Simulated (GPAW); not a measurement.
# TiSi2P4 monolayer: dipole along the normal against field, fitted and tested on a withheld row

System: TiSi2P4 monolayer, 4 P, 2 Si and 1 Ti in the cell. Cell as run: a = 3.556, b = 3.556, c = 23.372 Å, angles 90.0, 90.0, 120.0°, 7 atoms. From the study “Screening of a field by TiSi2P4 monolayer”.

Method: GPAW, PAW setups; layer in a repeated cell with vacuum, relaxation of atoms and in-plane cell; induced dipole against applied field (GPAW 26.7.0). Settings shared by all rows: cutoff 400 eV. The runs had no spin polarisation, so a magnetic state, which thin layers of d-metal atoms can have, wasn't tested. The layer's cell and atoms come from the relaxation; spin-orbit coupling and temperature are left out.

Computed values, one withheld:

```csv
field (V/Å),dipole along the normal (e·Å)
-0.2,-0.1371
-0.1,?
-0.05,-0.0343
0,0.0008
0.05,0.0343
0.1,0.0685
0.2,0.1371
0.3,0.2056
```

Choose a law, fit it, and give the withheld dipole along the normal (field = -0.1 V/Å).

**Law.** In a weak field the induced dipole is proportional to the field, so the points should lie on a straight line whose intercept is the permanent dipole. In symbols, p = c0 + c1 F, with dipole along the normal in e·Å.

**Fit.** Least squares on 7 rows: the means are 0.0571429 for F and 0.0392714 for the value; the sums about the means are Sxx = 0.162143 and Sxy = 0.111091. So c1 = Sxy/Sxx = 0.685145 and c0 = 0.0392714 − c1 × 0.0571429 = 1.2026e-4.

```csv
field (V/Å),computed,fit,computed − fit
-0.2,-0.1371,-0.13691,-0.00019
-0.05,-0.0343,-0.03414,-0.00016
0,0.0008,0.00012,0.00068
0.05,0.0343,0.03438,-0.00008
0.1,0.0685,0.06863,-0.00013
0.2,0.1371,0.13715,-0.00005
0.3,0.2056,0.20566,-0.00006
```

The slope, 0.685 e Å²/V, is the response of the cell; times 14.40 eV Å it is a polarisability volume α of 9.87 Å³. Over the cell's area of 10.95 Å², 4πα/A = 11.3 Å, which in a slab model is d (1 − 1/ε).

**Prediction.** At field = -0.1 V/Å the law predicts -0.06839 e·Å. The computed value is -0.0685 e·Å, 0.00011 below the prediction (0.2 % of it). The row lies between fitted rows, so this is an interpolation. The miss is smaller than the rms residual of the fit, 0.00028.

Wall times in the study that this comes from, which may hold more runs than are used here (GPAW, whole script, PBE, TiSi2P4, 7 atoms, k-mesh 9×9, cutoff 400 eV): 8 runs, 63 s to 5.2 min each, on 1 thread of Arm Neoverse V1, shared host.

[Logs are printed without paths, hosts, clocks, repeated set-up lines and the standing remarks that a program may print on its own settings, such as how far it seeks lower states.]

[Hosts, paths, dates, database ids (printed as entryN), source tags and the programs' standing remarks are cut or masked in the printed files.]
